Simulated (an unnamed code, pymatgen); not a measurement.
**What cell gives these lines?**

Radiation: Mo Kα (mean) X-rays, λ = 0.71073 Å. One phase. Its formula is VCuS3.

The pattern is calculated, not measured: kinematic powder X-ray diffraction, neutral independent atoms without anomalous dispersion, Lorentz-polarisation factor of an unpolarised beam without monochromator (pymatgen; isotropic B of 0.51 Å² (Cu), 0.67 Å² (V) and 0.53 Å² (S)). Listed are lines of intensity 0.5 or more between 2° and 45°.

| 2θ (°) | I |
| --- | --- |
| 9.085 | 4.4 |
| 12.862 | 81.6 |
| 15.769 | 60.3 |
| 18.228 | 100.0 |
| 20.401 | 0.8 |
| 22.373 | 34.6 |
| 25.890 | 64.4 |
| 29.009 | 13.9 |
| 30.458 | 22.3 |
| 31.847 | 20.7 |
| 34.476 | 13.8 |
| 36.939 | 8.9 |
| 39.269 | 5.8 |
| 40.391 | 8.3 |
| 41.488 | 22.3 |
| 43.614 | 2.3 |

Find the lattice, the cell and the symmetry.

Take 1/d² = (2 sin θ/λ)² for each line. The values are whole multiples N of one number, 0.049671 Å⁻², so the metric is cubic with N = h² + k² + l².

```
2θ (°)  1/d² (Å⁻²)   N       hkl  a = d√N (Å)
 9.085     0.04967   1       100       4.4870
12.862     0.09934   2       110       4.4869
15.769     0.14901   3       111       4.4870
18.228     0.19868   4       200       4.4870
20.401     0.24834   5       210       4.4870
22.373     0.29804   6       211       4.4868
25.890     0.39738   8       220       4.4868
29.009     0.49672  10       310       4.4869
30.458     0.54638  11       311       4.4869
31.847     0.59604  12       222       4.4870
34.476     0.69540  14       321       4.4869
36.939     0.79473  16       400       4.4869
39.269     0.89408  18  411, 330       4.4869
40.391     0.94374  19       331       4.4869
41.488     0.99342  20       420       4.4869
43.614     1.09276  22       332       4.4869
```

Cell: a = 4.4869 Å; volume 90.3 Å³.

In the true structure no condition holds for general hkl: the lattice is primitive. The space group sets no further condition on zones or rows. Absences alone leave P23, Pm-3, P432, P-43m and Pm-3m; intensities must choose among them.

In the model, 1 formula unit of VCuS3 fills the cell, 18.1 Å³ a site, density 3.87 g/cm³.

Structure used (VCuS3, Pm-3m (no. 221)):

```
site  atom    x    y    z
  1a    Cu    0    0    0
  1b     V  1/2  1/2  1/2
  3c     S    0  1/2  1/2
```

A made-up structure: cell and coordinates come from a PBEsol relaxation of a made-up starting structure.

Measured cost of the runs behind these results (VCuS3), all on 4 threads of Intel Xeon at 2.60GHz (Ice Lake), shared host:

| program | run | level | atoms | k-mesh | cutoff | wall time |
| --- | --- | --- | --- | --- | --- | --- |
| pymatgen | X-ray powder pattern | – | – | – | – | 1.3 s |
| unnamed code | cell relaxation | PBEsol, spin-polarised | 5 | 6×6×6 | 420 eV | 15 s |

[Logs are printed without paths, hosts, clocks, repeated set-up lines and the standing remarks that a program may print on its own settings, such as how far it seeks lower states.]

[A formula made up here can match a known compound.]
